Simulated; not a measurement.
## Simulated STM of Pt(110)-(1x2) missing row

Aim: Tersoff-Hamann images and vacuum spectra of Pt(110)-(1x2) missing row.

Program: an electronic-structure code. Level of theory: plane-wave DFT, PBE-D3(BJ), built-in PAW, in the first sound run; inputs show where later runs differ. Results are calculated unless marked as measured.

### 1. The starting structure

The cell holds 9 atoms: 9 Pt. Cell: a = 7.840 Å, b = 2.772 Å, c = 22.544 Å, α = 90.0°, β = 90.0°, γ = 90.0°. Vacuum lies along c.

### 2. Relaxation

The structure is relaxed first, because levels and dipoles at a surface follow the positions of the outer atoms.

input.yaml

```yaml
crystal:
  lattice:
    - [7.84, 0.0, 0.0]
    - [0.0, 2.7718585823, 0.0]
    - [0.0, 0.0, 22.5437171645]
  atoms:
    - { symbol: Pt, position: [0.0, 0.0, 0.3770451846] }
    - { symbol: Pt, position: [0.5, 0.0, 0.3770451846] }
    - { symbol: Pt, position: [0.25, 0.5, 0.4385225923] }
    - { symbol: Pt, position: [0.75, 0.5, 0.4385225923] }
    - { symbol: Pt, position: [0.0, 0.0, 0.5] }
    - { symbol: Pt, position: [0.5, 0.0, 0.5] }
    - { symbol: Pt, position: [0.25, 0.5, 0.5614774077] }
    - { symbol: Pt, position: [0.75, 0.5, 0.5614774077] }
    - { symbol: Pt, position: [0.0, 0.0, 0.6229548154] }
kpoints:
  mp_grid: { grid: [4, 10, 1] }
hamiltonian:
  xc: pbe
  dispersion: d3bj
scf:
  occupations: { method: fermi_dirac, width: 0.1 }
  convergence: { dr2_threshold: 1.0e-08 }
efield:
  axis: 3
  dipole_correction: true
  ramp_position: 0.97
  ramp_width: 0.06
relax:
  f_tol: 0.015
  max_steps: 90
  constraints: [{ sites: [0, 1, 2, 3] }]
output:
  write_potential: true
  write_density: true
  volumetric_format: npy
```

Run with:

```
$ dft run input.yaml --threads 4 --pin off --max-ram 6144MiB --backend cpu --events-out ev --progress --plain --runs-dir out
```

Numbers of over 12 decimals in the logs are rounded to 6 here.

What it wrote:

```text
Engine: dft, x86_64-unknown-linux-gnu
Pseudopotentials: kind: paw
Pseudopotential: Pt, paw, valence charge 18, recommended cutoff 420 eV (normal), Pt.paw
Functional definition: PBE
  parameter kappa = 0.804
  parameter beta = 0.066725
  exchange = pbe_x(kappa = kappa, mu = beta*pi^2/3)
  correlation = pbe_c(beta = beta)
Crystal: 9 atoms, lattice volume = 489.906 Å³
Basis set: ecut = 420 eV, 9561 PW (Γ), exchange–correlation on 108×40×320 points (8 copies of the dense FFT grid, shifted against one another)
Bands: 98, of which v1, the nominal top of the filled ones, is band 81 counted from 1 (80 counted from 0)
Symmetry: 4 space group operations
Space group: Pmm2 (ITA 25), of the structure as read, at distance tolerance 7.9e-5 Å
k-points: 18 of 40
Non-local potential: Pt, projectors of the file, l = 0: 3, l = 1: 2, l = 2: 2, l = 3: 1
PAW form: soft (Blöchl's): semilocal exchange-correlation on the pseudo side does not see the compensation charge
PAW one-centre angular grid: Pt, 590 points (default); XC on 64 Gauss nodes
Initial density: superposition of atomic densities (neutral atoms: chi_scale 0, normalization atom), corrected by the library's trained network
Initial wavefunctions: pseudopotential atomic-orbital guess
Functional: x = pbe(κ = 0.804, μ = 0.219515), c = pbe(β = 0.066725)
SCF iter   1: F=—  HF=-112706.571455 eV  |F-HF|=—  |Δ(HF+E_count)|=         —  Δρ=5.93e-3  dr2=6.47e-1  ethr=1.77e-3  p=-0.009 e·Å  D=-3.22e-3 V/Å  ΔV_dip=0.07 eV  dr2_dipole=6.12e-2  V_vac-E_F(+/−)=5.15/5.07 eV  ⟨swp⟩=7.4  Hψ=7482  notcnv=0  defer=50
efield: sawtooth ramp at fractional position 0.9700 (set: `efield.ramp_position`, or a place that a band, a saddle search or an elastic batch's reference lends), width 0.0600; the density the first Hamiltonian is built on has a dipole p = -0.009 e·Å; the dipole correction subtracts the counter field D = -3.22e-3 V/Å, which shifts the + side's vacuum level by +0.07 eV against the − side's; the planar-averaged density in the ramp window peaks in size at 3.2e-6 e/Å³
preconditioner: auto → LDOS  [metal: Δε(μ)=0.016 eV  Ē_g=6.835 eV  σ=0.100 eV  W_gap=0.04  n_scr=70 (ndim 8)  ℏωp=15.9 eV  f_vac=0.643  D(μ)=15.86/eV (n_scr^D=108)  β→1.0]
SCF iter   2: F=—  HF=-112706.566365 eV  |F-HF|=—  |Δ(HF+E_count)|=   5.09e-3  Δρ=3.96e-3  dr2=9.46e-2  ethr=3.99e-4  p=-0.008 e·Å  D=-2.86e-3 V/Å  ΔV_dip=0.06 eV  dr2_dipole=8.16e-4  V_vac-E_F(+/−)=5.36/5.29 eV  ⟨swp⟩=2.9  Hψ=2910  notcnv=0  defer=86
SCF iter   3: F=—  HF=-112706.557582 eV  |F-HF|=—  |Δ(HF+E_count)|=   8.78e-3  Δρ=1.61e-3  dr2=6.49e-2  ethr=5.84e-5  p=-0.009 e·Å  D=-3.34e-3 V/Å  ΔV_dip=0.08 eV  dr2_dipole=5.92e-4  V_vac-E_F(+/−)=5.31/5.24 eV  ⟨swp⟩=2.1  Hψ=2845  notcnv=0  defer=86
SCF iter   4: F=—  HF=-112706.551184 eV  |F-HF|=—  |Δ(HF+E_count)|=   6.40e-3  Δρ=7.54e-4  dr2=5.37e-3  ethr=4.01e-5  p=-0.009 e·Å  D=-3.25e-3 V/Å  ΔV_dip=0.07 eV  dr2_dipole=1.78e-8  V_vac-E_F(+/−)=5.36/5.29 eV  ⟨swp⟩=2.0  Hψ=2486  notcnv=0  defer=86
SCF iter   5: F=—  HF=-112706.551148 eV  |F-HF|=—  |Δ(HF+E_count)|=   3.64e-5  Δρ=3.47e-4  dr2=1.88e-3  ethr=3.31e-6  p=-0.008 e·Å  D=-2.95e-3 V/Å  ΔV_dip=0.07 eV  dr2_dipole=3.89e-5  V_vac-E_F(+/−)=5.36/5.29 eV  ⟨swp⟩=2.0  Hψ=2544  notcnv=0  defer=86
SCF iter   6: F=—  HF=-112706.551167 eV  |F-HF|=—  |Δ(HF+E_count)|=   1.97e-5  Δρ=1.59e-4  dr2=3.47e-4  ethr=1.16e-6  p=-0.008 e·Å  D=-2.94e-3 V/Å  ΔV_dip=0.07 eV  dr2_dipole=8.90e-6  V_vac-E_F(+/−)=5.36/5.30 eV  ⟨swp⟩=2.2  Hψ=2291  notcnv=0  defer=86
SCF iter   7: F=—  HF=-112706.551160 eV  |F-HF|=—  |Δ(HF+E_count)|=   7.57e-6  Δρ=7.74e-5  dr2=6.53e-5  ethr=2.14e-7  p=-0.008 e·Å  D=-2.85e-3 V/Å  ΔV_dip=0.06 eV  dr2_dipole=1.06e-7  V_vac-E_F(+/−)=5.36/5.30 eV  ⟨swp⟩=2.1  Hψ=2264  notcnv=0  defer=86
SCF iter   8: F=—  HF=-112706.551203 eV  |F-HF|=—  |Δ(HF+E_count)|=   4.28e-5  Δρ=3.51e-5  dr2=1.52e-5  ethr=4.03e-8  p=-0.008 e·Å  D=-2.87e-3 V/Å  ΔV_dip=0.06 eV  dr2_dipole=2.14e-8  V_vac-E_F(+/−)=5.36/5.30 eV  ⟨swp⟩=2.0  Hψ=2165  notcnv=0  defer=86
SCF iter   9: F=—  HF=-112706.551207 eV  |F-HF|=—  |Δ(HF+E_count)|=   4.29e-6  Δρ=1.24e-5  dr2=1.67e-6  ethr=9.35e-9  p=-0.008 e·Å  D=-2.88e-3 V/Å  ΔV_dip=0.07 eV  dr2_dipole=3.89e-8  V_vac-E_F(+/−)=5.36/5.30 eV  ⟨swp⟩=1.6  Hψ=1895  notcnv=0  defer=86
SCF iter  10: F=—  HF=-112706.551171 eV  |F-HF|=—  |Δ(HF+E_count)|=   3.61e-5  Δρ=4.87e-6  dr2=2.51e-7  ethr=1.03e-9  p=-0.008 e·Å  D=-2.89e-3 V/Å  ΔV_dip=0.07 eV  dr2_dipole=2.34e-9  V_vac-E_F(+/−)=5.36/5.30 eV  ⟨swp⟩=1.9  Hψ=2208  notcnv=0  defer=84
SCF iter  11: F=—  HF=-112706.551171 eV  |F-HF|=—  |Δ(HF+E_count)|=   4.47e-7  Δρ=1.57e-6  dr2=2.52e-8  ethr=1.55e-10  p=-0.008 e·Å  D=-2.89e-3 V/Å  ΔV_dip=0.07 eV  dr2_dipole=4.91e-10  V_vac-E_F(+/−)=5.36/5.30 eV  ⟨swp⟩=2.1  Hψ=2466  notcnv=0  defer=84
SCF iter  12: F=-112706.551171 eV  HF=-112706.551171 eV  |F-HF|=1.62e-8  |Δ(HF+E_count)|=   2.67e-8  Δρ=7.62e-7  dr2=6.87e-9  ethr=6.17e-12  p=-0.008 e·Å  D=-2.89e-3 V/Å  ΔV_dip=0.07 eV  dr2_dipole=2.68e-10  V_vac-E_F(+/−)=5.36/5.30 eV  ⟨swp⟩=10.0  Hψ=12288  notcnv=0
SCF 1 converged in 12 iterations: F = -112706.551171 eV  dr2 = 6.87e-9
  greatest PAW one-centre occupation: 1.000 electrons in one spin orbital (limit 2), on the Pt atom at site 5 (counted from 0), in its partial waves of l = 0
relax step   1: F+E_penalty+E_count = -112706.55117135 eV  Δ(F+E_penalty+E_count) = +0.000e0 eV  max|allowed force component| = 1.142e0 eV/Å  Δτ_max = 0.0000 Å  (12 SCF iters, accepted)
Initial density: handed on by an earlier stage of this run
Initial wavefunctions: those handed on with the density
iter 1 solved again at ethr=9.97e-4 eV; its pass at ethr=3.10e-3 eV (dr2=1.62e0 eV) is discarded
SCF iter   1: F=—  HF=-112706.861492 eV  |F-HF|=—  |Δ(HF+E_count)|=         —  Δρ=1.37e-2  dr2=1.64e0  ethr=9.97e-4  p=-0.008 e·Å  D=-2.89e-3 V/Å  ΔV_dip=0.07 eV  dr2_dipole=2.30e-1  V_vac-E_F(+/−)=5.34/5.28 eV  ⟨swp⟩=1.0  Hψ=6760  notcnv=0  defer=68
efield: sawtooth ramp at fractional position 0.9700 (set: `efield.ramp_position`, or a place that a band, a saddle search or an elastic batch's reference lends), width 0.0600; the density the first Hamiltonian is built on has a dipole p = -0.008 e·Å; the dipole correction subtracts the counter field D = -2.89e-3 V/Å, which shifts the + side's vacuum level by +0.07 eV against the − side's; the planar-averaged density in the ramp window peaks in size at 2.2e-6 e/Å³
preconditioner: auto → LDOS  [metal: Δε(μ)=0.030 eV  Ē_g=6.866 eV  σ=0.100 eV  W_gap=0.07  n_scr=70 (ndim 8)  ℏωp=15.9 eV  f_vac=0.644  D(μ)=14.88/eV (n_scr^D=82)  β→1.0]
[...]
SCF iter   8: F=—  HF=-112706.764630 eV  |F-HF|=—  |Δ(HF+E_count)|=   2.63e-7  Δρ=6.29e-6  dr2=5.39e-7  ethr=1.25e-9  p=-0.011 e·Å  D=-3.97e-3 V/Å  ΔV_dip=0.09 eV  dr2_dipole=1.39e-8  V_vac-E_F(+/−)=5.35/5.26 eV  ⟨swp⟩=1.6  Hψ=1756  notcnv=0  defer=94
SCF iter   9: F=—  HF=-112706.764631 eV  |F-HF|=—  |Δ(HF+E_count)|=   2.55e-7  Δρ=2.69e-6  dr2=8.90e-8  ethr=3.32e-10  p=-0.011 e·Å  D=-3.97e-3 V/Å  ΔV_dip=0.09 eV  dr2_dipole=3.08e-9  V_vac-E_F(+/−)=5.35/5.26 eV  ⟨swp⟩=1.7  Hψ=2105  notcnv=0  defer=94
SCF iter  10: F=—  HF=-112706.764631 eV  |F-HF|=—  |Δ(HF+E_count)|=   9.64e-8  Δρ=1.05e-6  dr2=1.07e-8  ethr=5.49e-11  p=-0.011 e·Å  D=-3.97e-3 V/Å  ΔV_dip=0.09 eV  dr2_dipole=2.67e-11  V_vac-E_F(+/−)=5.35/5.26 eV  ⟨swp⟩=1.8  Hψ=1913  notcnv=0  defer=94
SCF iter  11: F=-112706.764631 eV  HF=-112706.764631 eV  |F-HF|=7.10e-9  |Δ(HF+E_count)|=   2.32e-8  Δρ=3.52e-7  dr2=1.74e-9  ethr=6.17e-12  p=-0.011 e·Å  D=-3.97e-3 V/Å  ΔV_dip=0.09 eV  dr2_dipole=6.75e-12  V_vac-E_F(+/−)=5.35/5.26 eV  ⟨swp⟩=9.0  Hψ=11457  notcnv=0
SCF 3 converged in 11 iterations: F = -112706.764631 eV  dr2 = 1.74e-9
relax step   3: F+E_penalty+E_count = -112706.76463073 eV  Δ(F+E_penalty+E_count) = -1.178e-2 eV  max|allowed force component| = 4.416e-2 eV/Å  Δτ_max = 0.0472 Å  (11 SCF iters, accepted)
SCF iter   1: F=—  HF=-112706.764828 eV  |F-HF|=—  |Δ(HF+E_count)|=         —  Δρ=2.33e-4  dr2=7.43e-4  ethr=1.66e-6  p=-0.011 e·Å  D=-3.97e-3 V/Å  ΔV_dip=0.09 eV  dr2_dipole=1.94e-4  V_vac-E_F(+/−)=5.35/5.26 eV  ⟨swp⟩=2.1  Hψ=3119  notcnv=0  defer=94
efield: sawtooth ramp at fractional position 0.9700 (set: `efield.ramp_position`, or a place that a band, a saddle search or an elastic batch's reference lends), width 0.0600; the density the first Hamiltonian is built on has a dipole p = -0.011 e·Å; the dipole correction subtracts the counter field D = -3.97e-3 V/Å, which shifts the + side's vacuum level by +0.09 eV against the − side's; the planar-averaged density in the ramp window peaks in size at 2.4e-6 e/Å³
SCF iter   2: F=—  HF=-112706.764769 eV  |F-HF|=—  |Δ(HF+E_count)|=   5.86e-5  Δρ=9.06e-5  dr2=1.11e-4  ethr=4.59e-7  p=-0.010 e·Å  D=-3.87e-3 V/Å  ΔV_dip=0.09 eV  dr2_dipole=1.72e-5  V_vac-E_F(+/−)=5.35/5.26 eV  ⟨swp⟩=2.1  Hψ=2756  notcnv=0  defer=94
SCF iter   3: F=—  HF=-112706.764793 eV  |F-HF|=—  |Δ(HF+E_count)|=   2.38e-5  Δρ=7.45e-5  dr2=6.95e-5  ethr=6.87e-8  p=-0.010 e·Å  D=-3.76e-3 V/Å  ΔV_dip=0.08 eV  dr2_dipole=1.44e-7  V_vac-E_F(+/−)=5.34/5.26 eV  ⟨swp⟩=2.6  Hψ=2937  notcnv=0  defer=94
SCF iter   4: F=—  HF=-112706.764760 eV  |F-HF|=—  |Δ(HF+E_count)|=   3.33e-5  Δρ=1.31e-5  dr2=2.22e-6  ethr=4.29e-8  p=-0.010 e·Å  D=-3.81e-3 V/Å  ΔV_dip=0.09 eV  dr2_dipole=1.86e-7  V_vac-E_F(+/−)=5.35/5.26 eV  ⟨swp⟩=2.1  Hψ=2611  notcnv=0  defer=94
SCF iter   5: F=—  HF=-112706.764740 eV  |F-HF|=—  |Δ(HF+E_count)|=   1.94e-5  Δρ=6.73e-6  dr2=5.05e-7  ethr=1.37e-9  p=-0.010 e·Å  D=-3.80e-3 V/Å  ΔV_dip=0.09 eV  dr2_dipole=3.14e-8  V_vac-E_F(+/−)=5.35/5.26 eV  ⟨swp⟩=2.8  Hψ=2990  notcnv=0  defer=94
SCF iter   6: F=—  HF=-112706.764741 eV  |F-HF|=—  |Δ(HF+E_count)|=   4.97e-7  Δρ=2.71e-6  dr2=9.00e-8  ethr=3.12e-10  p=-0.010 e·Å  D=-3.79e-3 V/Å  ΔV_dip=0.09 eV  dr2_dipole=5.99e-11  V_vac-E_F(+/−)=5.35/5.26 eV  ⟨swp⟩=2.1  Hψ=2244  notcnv=0  defer=94
SCF iter   7: F=—  HF=-112706.764741 eV  |F-HF|=—  |Δ(HF+E_count)|=   2.78e-8  Δρ=1.34e-6  dr2=2.93e-8  ethr=5.56e-11  p=-0.010 e·Å  D=-3.79e-3 V/Å  ΔV_dip=0.09 eV  dr2_dipole=1.08e-10  V_vac-E_F(+/−)=5.35/5.26 eV  ⟨swp⟩=2.1  Hψ=2218  notcnv=0  defer=94
SCF iter   8: F=-112706.764741 eV  HF=-112706.764741 eV  |F-HF|=2.45e-8  |Δ(HF+E_count)|=   2.63e-8  Δρ=6.84e-7  dr2=4.91e-9  ethr=6.17e-12  p=-0.010 e·Å  D=-3.79e-3 V/Å  ΔV_dip=0.09 eV  dr2_dipole=1.69e-11  V_vac-E_F(+/−)=5.35/5.26 eV  ⟨swp⟩=9.0  Hψ=11268  notcnv=0
SCF 4 converged in 8 iterations: F = -112706.764741 eV  dr2 = 4.91e-9
relax step   4: F+E_penalty+E_count = -112706.76474097 eV  Δ(F+E_penalty+E_count) = -1.102e-4 eV  max|allowed force component| = 3.658e-3 eV/Å  Δτ_max = 0.0032 Å  (8 SCF iters, accepted)
NSCF: frozen V_eff on 18 k-points
the band table was solved once a step of the walk had ended and its energy, with any forces and stress, was formed, with the checks that follow a solve (9488 applications of the Hamiltonian). They found nothing against the state; the energy, forces and stress were not computed again (output.eigenvalues in the input reference)
WARN: The output density's exchange-correlation potential varies sharply where the density is thin. Do not read a vacuum level from v_tot or v_xc, or from such a field of the output density. On a cell that repeats whose density bears no net charge and no dipole along the vacuum's axis use v_es (v_loc + v_h of the components); under efield.dipole_correction with no amplitude use v_es + v_field, which holds any externa [...]
SCF converged after 8 iterations
Free energy (F): -112706.764741 eV
Harris-Foulkes:  -112706.764741 eV  (|F-HF|=2.45e-8)
Internal energy: -112706.259523 eV  (E = F + TS)
E sigma→0 (E₀):  -112706.512132 eV
Entropy (-TS):   -0.505218 eV (-56.135 meV/atom)
Fermi energy:    2.586006 eV
Dipole field:    D = -0.003794 V/Å  (p = -0.010271 e·Å, saw-weighted, corrected)
Work function:   Φ+ = 5.3454 eV   Φ− = 5.2599 eV
Levels:          The Fermi level and band energies are counted from a zero that moves with the ramp; work functions are not
--- Per-component energies (eV) ---
  E_band       = -4442.579778
  E_kinetic    = 5727.980260
  E_local      = -226077.249924  (includes V_loc(G=0)·N_el)
  E_nonlocal   = 1803.131953
  E_hartree    = 109707.529870
  E_xc         = -2346.610484
  E_vxc        = -2712.221505  (∫ρ·V_xc dr)
  E_paw        = -85087.386709  (= ΣΔE_a)
  E_vpaw       = -2599.090987  (= ΣTr[D̂ρ^β])
  E_aug_tail   = 0.001764  (compensation charges beyond the density's cutoff)
  E_efield     = 0.000019  (sawtooth field / dipole correction)
  E_vefield    = -0.181400  (∫n·V_field dr)
  E_ewald      = 83570.670959
  E_disp       = -4.327232  (pairwise vdW)
  E_smearing   = -0.505218  (= −TS)
  E_closure    = 0.000000  (closes the sum)
  Σ components = -112706.764741   (vs F -112706.764741, Δ=0.00e0)
--- Forces (eV/Å), atoms counted from 1 ---
  atom   1  Pt     0.00000000     0.00000000     0.51611444
  atom   2  Pt     0.00000000     0.00000000     0.91120248
  atom   3  Pt     0.62144950     0.00000000    -0.71710912
  atom   4  Pt    -0.62144950     0.00000000    -0.71710912
  atom   5  Pt     0.00000000     0.00000000    -0.00287036
  atom   6  Pt     0.00000000     0.00000000     0.00109497
  atom   7  Pt     0.00248437     0.00000000     0.00251126
  atom   8  Pt    -0.00248437     0.00000000     0.00251126
  atom   9  Pt     0.00000000     0.00000000     0.00365783
  max |Σ_I F_I| component: 3.65e-6 eV/Å
--- Band table (eV; the first three rows and the last of 18) ---
  k-point 0: bands = [... 77 lower, 2.0735, 2.2244, 2.3041, 2.4462, 2.5252, 2.5834, 2.6807, 2.8659, ... 13 higher]
  k-point 1: bands = [... 77 lower, 1.8827, 2.1209, 2.1347, 2.2174, 2.2682, 2.4289, 2.6090, 2.7964, ... 13 higher]
  k-point 2: bands = [... 77 lower, 1.8508, 2.0105, 2.0838, 2.2331, 2.4935, 2.6222, 2.7364, 3.0273, ... 13 higher]
  k-point 17: bands = [... 77 lower, 2.7682, 2.8856, 2.9342, 2.9770, 4.5981, 4.7320, 4.8168, 4.8477, ... 13 higher]
--- Relaxed structure (4 steps of the walk, 4 accepted, 0 SCFs on fresh bases) ---
  F+E_penalty+E_count = -112706.76474097 eV   max|allowed force component| = 3.658e-3 eV/Å
  atoms:
    - { symbol: Pt, position: [0.0, 0.0, 0.3770451846] }
    - { symbol: Pt, position: [0.5, 0.0, 0.3770451846] }
    - { symbol: Pt, position: [0.25, 0.5, 0.4385225923] }
    - { symbol: Pt, position: [0.75, 0.5, 0.4385225923] }
    - { symbol: Pt, position: [0.0, 0.0, 0.497542] }
    - { symbol: Pt, position: [0.5, 0.0, 0.506616] }
    - { symbol: Pt, position: [0.257009, 0.5, 0.565399] }
    - { symbol: Pt, position: [0.742991, 0.5, 0.565399] }
    - { symbol: Pt, position: [0.0, 0.0, 0.616045] }
```

The job ended after 59 s (4 threads of Intel Xeon Platinum 8488C (Sapphire Rapids), shared host; peak memory 1.5 GiB).

Step by step:

| step | energy less that of the first step (eV) | largest force component (eV/Å) |
| --- | --- | --- |
| 1 | 0.0000 | 1.1423 |
| 2 | -0.2017 | 0.3026 |
| 3 | -0.2135 | 0.0442 |
| 4 | -0.2136 | 0.0037 |

Forces are held to the 4 operations that the run works with; a distortion that breaks them can't arise in this run.

The atoms that moved most (Å):

| atom | dx | dy | dz | length |
| --- | --- | --- | --- | --- |
| Pt9 | 0.000 | 0.000 | -0.156 | 0.156 |
| Pt6 | 0.000 | 0.000 | 0.149 | 0.149 |
| Pt7 | 0.055 | 0.000 | 0.088 | 0.104 |
| Pt8 | -0.055 | 0.000 | 0.088 | 0.104 |
| Pt5 | 0.000 | 0.000 | -0.055 | 0.055 |

Numbers from this step:

| Quantity | Value |
| --- | --- |
| energy at zero smearing | -112706.5121 eV |
| work function, upper face | 5.345 eV |
| work function, lower face | 5.260 eV |
| dipole along the normal | -0.01027 e·Å |
| step between the vacuum levels | 0.08552 eV |

The relaxation took 4 steps and lowered the energy by 0.21 eV; the largest force on the free atoms ends at 0.0037 eV/Å.

The work function of the upper face is 5.35 eV.

(Continued in part 2 of 3.)

[Logs are printed without paths, hosts, clocks, repeated set-up lines and the standing remarks that a program may print on its own settings, such as how far it seeks lower states.]

[Hosts, paths, dates, database ids (printed as entryN), source tags and the programs' standing remarks are cut or masked in the printed files.]
